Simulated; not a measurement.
## 1T-ZrSSe 6 layers, AA: dipole of the cell against applied field, fitted and tested on a withheld row

System: 1T-ZrSSe 6 layers, AA, 6 Se, 6 Zr and 6 S in the cell. Cell as run: a = 3.688, b = 3.688, c = 50.516 Å, angles 90.0, 90.0, 120.0°, 18 atoms. From the study “6-layer 1T-ZrSSe (AA) in a perpendicular field”.

Method: plane-wave DFT, PBE-D3(BJ), built-in PAW; response to a field along the normal, atoms held. The program's warnings: xc potential rough in thin density. Semilocal functionals give gaps that are too small, and excitons are not included. Spin-orbit coupling is left out.

Results; the value marked ? is withheld:

```tsv
applied field (V/Å)	dipole of the cell (e·Å)
-0.1	-0.2002
0	0.0025
0.1	?
0.2	0.4176
0.3	0.6382
```

**Question.** Fit the rows given and predict the dipole of the cell at applied field = 0.1 V/Å.

**Law.** In a weak field the induced dipole is proportional to the field, so the points should lie on a straight line whose intercept is the permanent dipole. In symbols, p = c0 + c1 F, with dipole of the cell in e·Å.

**Fit.** Least squares on 4 rows: the means are 0.1 for F and 0.214525 for the value; the sums about the means are Sxx = 0.1 and Sxy = 0.20919. So c1 = Sxy/Sxx = 2.0919 and c0 = 0.214525 − c1 × 0.1 = 0.005335.

```tsv
applied field (V/Å)	computed	fit	computed − fit
-0.1	-0.2002	-0.20385	0.00365
0	0.0025	0.00534	-0.00284
0.2	0.4176	0.42371	-0.00611
0.3	0.6382	0.63290	0.00530
```

The slope, 2.09 e Å²/V, is the response of the cell; times 14.40 eV Å it is a polarisability volume α of 30.1 Å³. Over the cell's area of 11.78 Å², 4πα/A = 32.1 Å, which in a slab model is d (1 − 1/ε).

**Prediction.** At applied field = 0.1 V/Å the law predicts 0.21452 e·Å. The computed value is 0.2029 e·Å, 0.01162 below the prediction (5.4 % of it). The row lies between fitted rows, so this is an interpolation. The miss is 2.5 times the rms residual of the fit, 0.00466.

Wall times in the study that this comes from, which may hold more runs than are used here (PBE-D3(BJ), ZrSeS, 18 atoms, k-mesh 12×12×1, cutoff 420 eV), all on 4 threads of Arm Neoverse V1, shared host:

| run | runs | wall time |
| --- | --- | --- |
| SCF, bands and DOS | 1 | 3.5 min |
| SCF and bands | 4 | 3.2 to 3.7 min each |

[Logs are printed without paths, hosts, clocks, repeated set-up lines and the standing remarks that a program may print on its own settings, such as how far it seeks lower states.]

[Hosts, paths, dates, database ids (printed as entryN), source tags and the programs' standing remarks are cut or masked in the printed files.]

[Maps of the electrostatic potential energy from the program leave out the sawtooth potential of an applied field or a dipole correction, so their vacuum need not be flat; planar profiles and work functions include it.]
